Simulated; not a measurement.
# KLiB2 (built on the sites of a database entry of LiB): phonons and vibrational spectra

Task: relax KLiB2 (built on the sites of a database entry of LiB), then find its harmonic phonons.

Method: DFT PBE+D3(BJ), scalar-relativistic, plane waves, PAW.

The structure was built from a prototype and need not be the compound's stable phase.

## Step 1: The starting structure

It takes space group P-6m2 (No. 187, hexagonal). The conventional cell has a = 4.927 Å, b = 4.927 Å, c = 3.803 Å, α = 90.00°, β = 90.00°, γ = 120.00°. Nearest to Li lie 3 B at 2.84 Å. Nearest to K lie 9 B at 2.84 to 3.42 Å and 6 Li at 3.42 Å. Nearest to B lie 2 B at 1.90 Å and 3 Li at 2.84 Å and 6 K at 3.42 Å. B has 2 B at 1.90 Å and 3 K at 2.84 Å nearest. Farther neighbours are not listed.

## Step 2: Coarse relaxation

The start is far from rest, so a relaxation with loose tolerances brings it close first.

input.yaml reads:

```yaml
crystal:
  lattice:
    - [4.92693, 0.0, 0.0]
    - [-2.46347, 4.26685, 0.0]
    - [0.0, 0.0, 3.80346]
  atoms:
    - { symbol: Li, position: [0.33333333, 0.66666667, 0.25] }
    - { symbol: K, position: [0.66666667, 0.33333333, 0.75] }
    - { symbol: B, position: [0.0, 0.0, 0.25] }
    - { symbol: B, position: [0.0, 0.0, 0.75] }
kpoints:
  mp_grid: { grid: [6, 6, 6] }
hamiltonian:
  xc: pbe
  dispersion: d3bj
scf:
  occupations: { method: gaussian, width: 0.1 }
output:
  forces: true
  stress: true
  eigenvalues: true
relax:
  adjacent_minimum: "off"
  f_tol: 0.05
  max_steps: 80
  cell: { stress_tol: 0.5 }
```

The run is started by

```sh
dft run input.yaml --threads 8 --pin off --max-ram 14336MiB --backend cpu --events-out ev --progress --plain --runs-dir out
```

Numbers of over 12 decimals in the logs are rounded to 6 here.

The log of the run:

```text
The last accepted step is kept in <dir> (removed where the run ends without a failure and the disk answers)
Engine: dft, aarch64-unknown-linux-gnu
Pseudopotentials: kind: paw
Pseudopotential: Li, paw, valence charge 3, recommended cutoff 420 eV (normal), Li.paw
Pseudopotential: K, paw, valence charge 9, recommended cutoff 420 eV (normal), K.paw
[...]
cell:  # Å, volume = 63.2101 Å³
    - [4.797446, 2.8108836713972523e-6, -1.7548712293563625e-17]
    - [-2.398725, 4.154708, 8.774365051264513e-18]
    - [-1.3547137511336891e-17, 0, 3.171289]
  atoms:
    - { symbol: Li, position: [0.333333, 0.666667, 0.25] }
    - { symbol: K, position: [0.666667, 0.333333, 0.75] }
    - { symbol: B, position: [0, 0, 0.25] }
    - { symbol: B, position: [0, 0, 0.75] }
[key lines of the parts left out:]
SCF converged after 4 iterations
Free energy (F): -2054.200296 eV
Fermi energy:    5.576197 eV
P = ⅓ Tr σ = -0.1703 GPa (-1.703 kbar)
```

It took 3.7 s on 8 threads of Arm Neoverse V2, shared host; peak memory 0.45 GiB.

The steps of the relaxation:

| step | energy less that of the first step (eV) | largest force component (eV/Å) | pressure (GPa) | volume (Å³) |
| --- | --- | --- | --- | --- |
| 1 | 0.0000 | 0.0000 | -12.04 | 79.96 |
| 2 | -0.7888 | 0.0000 | -10.59 | 75.90 |
| 3 | -1.4178 | 0.0000 | -7.93 | 71.67 |
| 4 | -1.7813 | 0.0000 | -3.51 | 67.12 |
| 5 | -1.8267 | 0.0000 | 1.51 | 61.53 |
| 6 | -1.8331 | 0.0000 | -0.13 | 63.21 |
| 7* | -1.8306 | 0.0000 | -0.17 | 63.21 |

Relaxation steps marked * repeat the geometry before them on a plane-wave basis chosen anew for their cell, so energy and pressure can jump there.

The run keeps the 12 symmetry operations that it works with, so distortions that break them were not tested.

| cell as run | before | after | change |
| --- | --- | --- | --- |
| a (Å) | 4.927 | 4.797 | -2.6 % |
| b (Å) | 4.927 | 4.797 | -2.6 % |
| c (Å) | 3.803 | 3.171 | -16.6 % |
| volume (Å³/atom) | 19.99 | 15.80 | -20.9 % |

Final coordinates:

```cif
data_structure
_symmetry_space_group_name_H-M 'P 1'
_symmetry_Int_Tables_number 1
_cell_length_a 4.7974
_cell_length_b 4.7974
_cell_length_c 3.1713
_cell_angle_alpha 90.000
_cell_angle_beta 90.000
_cell_angle_gamma 120.000
_cell_volume 63.21
loop_
_atom_site_label
_atom_site_type_symbol
_atom_site_fract_x
_atom_site_fract_y
_atom_site_fract_z
_atom_site_occupancy
Li1 Li 0.33333 0.66667 0.25000 1
K2 K 0.66667 0.33333 0.75000 1
B3 B 0.00000 0.00000 0.25000 1
B4 B 0.00000 0.00000 0.75000 1
```

Numbers from this step:

| Item | Value |
| --- | --- |
| pressure | -0.1703 GPa |
| volume per atom | 15.80 Å³ |
| gap on the k-mesh | 0 eV |

In this step the volume went from 19.99 to 15.80 Å³/atom.

## Step 3: Bringing the structure to rest

Harmonic phonons are second derivatives at a point where the forces vanish, and they are wanted at zero stress, so atoms and cell are relaxed first.

input.yaml, the sections that differ from step 2:

```yaml
crystal:
  lattice:
    - [4.7974456534, 2.8109e-06, 0.0]
    - [-2.398725261, 4.1547084036, 0.0]
    - [0.0, 0.0, 3.1712893992]
  atoms:
    - { symbol: Li, position: [0.3333333333, 0.6666666667, 0.25] }
    - { symbol: K, position: [0.6666666667, 0.3333333333, 0.75] }
    - { symbol: B, position: [0.0, 0.0, 0.25] }
    - { symbol: B, position: [0.0, 0.0, 0.75] }
kpoints:
  mp_grid: { grid: [9, 9, 12] }
relax:
  adjacent_minimum: "off"
  f_tol: 0.005
  max_steps: 80
  cell: { stress_tol: 0.05 }
# hamiltonian, scf, output: as in step 2
```

The log of the run:

```text
[...]
Crystal: 4 atoms, lattice volume = 63.210 Å³
Basis set: ecut = 420 eV, 1223 PW (Γ), exchange–correlation on 72×72×48 points (8 copies of the dense FFT grid, shifted against one another)
Bands: 13, of which v1, the nominal top of the filled ones, is band 9 counted from 1 (8 counted from 0)
Symmetry: 12 space group operations
[...]
k-points: 84 of 972 (time reversal used)
[...]
--- Relaxed structure (3 steps of the walk, 3 accepted, 1 SCFs on fresh bases) ---
[...]
cell:  # Å, volume = 63.0943 Å³
    - [4.797988, 2.8112114950039228e-6, 1.726078360736753e-19]
    - [-2.398996, 4.155178, 0]
    - [1.1410017753425606e-19, 0, 3.164765]
  atoms:
    - { symbol: Li, position: [0.333333, 0.666667, 0.25] }
    - { symbol: K, position: [0.666667, 0.333333, 0.75] }
    - { symbol: B, position: [0, 0, 0.25] }
    - { symbol: B, position: [0, 0, 0.75] }
[key lines of the parts left out:]
SCF converged after 5 iterations
Free energy (F): -2054.246105 eV
Fermi energy:    5.635413 eV
P = ⅓ Tr σ = 0.0040 GPa (0.040 kbar)
```

Elapsed: 4 s, on 8 threads; peak memory 0.49 GiB.

Relaxation path:

| step | energy less that of the first step (eV) | largest force component (eV/Å) | pressure (GPa) | volume (Å³) |
| --- | --- | --- | --- | --- |
| 1 | 0.0000 | 0.0000 | -0.22 | 63.21 |
| 2 | -0.0003 | 0.0000 | -0.09 | 63.20 |
| 3 | -0.0004 | 0.0000 | 0.01 | 63.09 |
| 4* | -0.0003 | 0.0000 | 0.00 | 63.09 |

Relaxation steps marked * repeat the geometry before them on a plane-wave basis chosen anew for their cell, so energy and pressure can jump there.

The run keeps the 12 symmetry operations that it works with, so distortions that break them were not tested.

| conventional cell, symmetrised | before | after | change |
| --- | --- | --- | --- |
| a (Å) | 4.797 | 4.798 | +0.0 % |
| b (Å) | 4.797 | 4.798 | +0.0 % |
| c (Å) | 3.171 | 3.165 | -0.2 % |
| volume (Å³/atom) | 15.80 | 15.77 | -0.2 % |

Numbers from this step:

| Property | Result |
| --- | --- |
| pressure | 0.004022 GPa |
| volume per atom | 15.77 Å³ |

In this step the volume went from 15.80 to 15.77 Å³/atom.

## Step 4: Tight relaxation

Phonons need a cell at rest on their own settings, so the relaxation is repeated with tight tolerances on forces and stress, using the mesh and the filling of the phonon run that follows.

input.yaml reads:

```yaml
crystal:
  lattice:
    - [4.7979879418, 2.8112e-06, 0.0]
    - [-2.3989964055, 4.155178039, 0.0]
    - [0.0, 0.0, 3.1647645883]
  atoms:
    - { symbol: Li, position: [0.3333333333, 0.6666666667, 0.25] }
    - { symbol: K, position: [0.6666666667, 0.3333333333, 0.75] }
    - { symbol: B, position: [0.0, 0.0, 0.25] }
    - { symbol: B, position: [0.0, 0.0, 0.75] }
kpoints:
  mp_grid: { grid: [10, 10, 12] }
hamiltonian:
  xc: pbe
  dispersion: d3bj
scf:
  occupations: { method: methfessel_paxton, width: 0.15 }
output:
  forces: true
  stress: true
  eigenvalues: true
relax:
  adjacent_minimum: "off"
  f_tol: 0.001
  max_steps: 60
  cell: { stress_tol: 0.01 }
```

The log of the run:

```text
[...]
Crystal: 4 atoms, lattice volume = 63.094 Å³
Basis set: ecut = 420 eV, 1223 PW (Γ), exchange–correlation on 72×72×48 points (8 copies of the dense FFT grid, shifted against one another)
Bands: 13, of which v1, the nominal top of the filled ones, is band 9 counted from 1 (8 counted from 0)
Symmetry: 12 space group operations
[...]
k-points: 98 of 1200 (time reversal used)
[...]
--- Relaxed structure (1 steps of the walk, 1 accepted, 1 SCFs on fresh bases) ---
[...]
cell:  # Å, volume = 63.0943 Å³
    - [4.797988, 2.811216965702615e-6, 0.0]
    - [-2.398996, 4.155178, 0.0]
    - [0.0, 0.0, 3.1647645883]
  atoms:
    - { symbol: Li, position: [0.333333, 0.666667, 0.25] }
    - { symbol: K, position: [0.666667, 0.333333, 0.75] }
    - { symbol: B, position: [0.0, 0.0, 0.25] }
    - { symbol: B, position: [0.0, 0.0, 0.75] }
[key lines of the parts left out:]
SCF converged after 5 iterations
Free energy (F): -2054.244565 eV
Fermi energy:    5.629178 eV
P = ⅓ Tr σ = 0.0025 GPa (0.025 kbar)
```

Wall time 2.5 s (8 threads); peak memory 0.5 GiB; 18 s of CPU time.

Little changed from the start: no atom moved by 0.005 Å and no cell edge by 0.1 %.

Numbers from this step:

```
pressure : 0.002455 GPa
```

The forces vanish by symmetry and the pressure is 0.002 GPa, within the tolerances set. The cell now holds 15.77 Å³/atom.

## Step 5: Linear response at the zone centre

The zone centre comes first: it holds the modes that light can see, as far as symmetry allows. No field response is asked, since the mesh shows no gap.

Changes to input.yaml since step 4:

```diff
@@ -18,9 +18,4 @@
 output:
-  forces: true
-  stress: true
   eigenvalues: true
-relax:
-  adjacent_minimum: "off"
-  f_tol: 0.001
-  max_steps: 60
-  cell: { stress_tol: 0.01 }
+phonons:
+  method: dfpt
```

The log of the run:

```text
[...]
Crystal: 4 atoms, lattice volume = 63.094 Å³
Basis set: ecut = 420 eV, 1223 PW (Γ), exchange–correlation on 72×72×48 points (8 copies of the dense FFT grid, shifted against one another)
Bands: 13, of which v1, the nominal top of the filled ones, is band 9 counted from 1 (8 counted from 0)
Symmetry: 12 space group operations
k-points: 337 of 1200 (irreducible under 2 space group operations, time reversal used)
[...]
SCF iter   1: F=—  HF=-2054.244670 eV  |F-HF|=—  |Δ(HF+E_count)|=         —  Δρ=2.02e-3  dr2=2.52e-3  ethr=1.77e-3  ⟨swp⟩=5.4  Hψ=26543  notcnv=0
[...]
SCF iter   9: F=-2054.244565 eV  HF=-2054.244565 eV  |F-HF|=4.55e-13  |Δ(HF+E_count)|=  9.09e-12  S|Δr|=    0.00e0  Δρ=7.97e-8  dr2=3.23e-12  ethr=1.00e-12  ⟨swp⟩=6.8  Hψ=24661  notcnv=0
SCF 1 converged in 9 iterations: F = -2054.244565 eV  dr2 = 3.23e-12
[...]
DFPT response loops at Γ: preconditioner auto → Kerker (q_TF=auto, 2.214 Å⁻¹) (partly filled bands, converged f_vac=0.000); β = 1.00, the filter's whole step (`scf.mixing.beta` (0.50) is not read by the response loops under this deck's `scf.mixing.preconditioner`; to damp them name `kerker` or `kerker_dos`, under which they read `scf.mixing.beta`, and type it under 1.00, their step now; both keys bind the ground state too); Broyden in place of MSR1
SCF converged after 9 iterations
[...]
Free energy (F): -2054.244565 eV
[...]
Internal energy: -2054.243835 eV  (E = F + TS)
E sigma→0 (E₀):  -2054.244383 eV
Entropy (-TS):   -0.000731 eV (-0.183 meV/atom)
Fermi energy:    5.629178 eV
[...]
--- Band table (eV; the first three rows and the last of 337) ---
  k-point 0: bands = [... 5 lower, -3.9824, 2.3891, 2.8678, 2.8678, 6.3621, 8.9077, 9.3978, 9.3978]
  k-point 1: bands = [... 5 lower, -3.9047, 2.1872, 2.9642, 2.9642, 6.4442, 9.0698, 9.3785, 9.3785]
  k-point 2: bands = [... 5 lower, -3.6775, 1.6497, 3.2527, 3.2527, 6.6522, 9.2941, 9.2941, 9.4841]
  k-point 336: bands = [... 5 lower, -3.4337, 2.1615, 2.1866, 2.8789, 7.5985, 8.6756, 9.9088, 11.3897]
--- Phonons (Γ-DFPT): 8 representative perturbations + reference, on 337 of 1200 k-points (Σ response iterations 25) ---
  k mesh reduced under 2 symmetry operations, with k and −k counted as one. Each operation leaves every solved perturbation unchanged. A smaller set is not used because it would not reduce the number of displacements times k-points to solve
  ASR residual: 1.855e-3 → 0.000e0 eV/Å²; symmetrization residual: 6.147e-5 eV/Å²
  pairwise dispersion correction: d3bj (s6 = 1.0, s8 = 0.7875, a1 = 0.4289, a2_bohr = 4.4407), with the weights of each atom's references fixed at the reference crystal's, and the forces and stress that the weights' published response gives there kept as a pressure on the atom's counted neighbours (hamiltonian.dispersion)
  ASR residual per site (eV/Å²): 1.49e-5 1.85e-3 2.79e-5 6.20e-6
  Γ frequencies (cm⁻¹): -70.63 0.00 0.00 0.00 143.47 208.50 208.50 284.72 284.72 470.66 470.66 1274.88
  non-analytic LO–TO correction: not included (Born effective charges unavailable; polar crystals: no LO–TO splitting at Γ)
```

The job ended after 27 s (8 threads; peak memory 1.2 GiB).

The column dr2 measures how far the density is from self-consistency, as an energy; F and HF (Harris–Foulkes) agree once it is small.

Numbers from this step:

| Property | Result |
| --- | --- |
| sum-rule residual before enforcement | 0.001855 eV/Å² |
| point group | -6m2 |
| highest optical mode at the zone centre (no LO-TO term) | 1275 cm⁻¹ |
| lowest optical zone-centre mode | -70.63 cm⁻¹ |

Patterns of degenerate modes are one choice out of their space. The modes at Γ (shares of kinetic energy by element, %) (negative means imaginary):

| mode | frequency (cm⁻¹) | symmetry | Li % | K % | B % |
| --- | --- | --- | --- | --- | --- |
| 1 | -70.6 | A2'' | 7 | 25 | 68 |
| 2 | 0.0 | acoustic | 10 | 58 | 32 |
| 3 | 0.0 | acoustic | 10 | 58 | 32 |
| 4 | 0.0 | acoustic | 10 | 58 | 32 |
| 5 | 143.5 | A2'' | 82 | 17 | 0 |
| 6 | 208.5 | E' | 81 | 0 | 19 |
| 7 | 208.5 | E' | 81 | 0 | 19 |
| 8 | 284.7 | E' | 8 | 40 | 52 |
| 9 | 284.7 | E' | 8 | 40 | 52 |
| 10 | 470.7 | E' | 1 | 2 | 97 |
| 11 | 470.7 | E' | 1 | 2 | 97 |
| 12 | 1274.9 | A2'' | 0 | 0 | 100 |

Displacements in mode 1 (-70.6 cm⁻¹), the largest set to 1:
```
Li1  0.00  0.00 -0.56
K2   0.00  0.00 -0.43
B3   0.00  0.00  0.92
B4   0.00  0.00  1.00
```

Displacements in mode 5 (143.5 cm⁻¹), the largest set to 1:
```
Li1  0.00  0.00  1.00
K2   0.00  0.00 -0.19
B3   0.00  0.00  0.04
B4   0.00  0.00  0.02
```

Before it was imposed, the acoustic sum rule was missed by 0.0019 eV/Å². Small misses are needed for a sound result but don't prove that mesh and cutoff are converged. The lowest optical mode is imaginary, 70.6i cm⁻¹, so the energy falls along it.

(Continued in part 2 of 2.)

[Logs are printed without paths, hosts, clocks, repeated set-up lines and the standing remarks that a program may print on its own settings, such as how far it seeks lower states.]

[Hosts, paths, dates, database ids (printed as entryN), source tags and the programs' standing remarks are cut or masked in the printed files.]
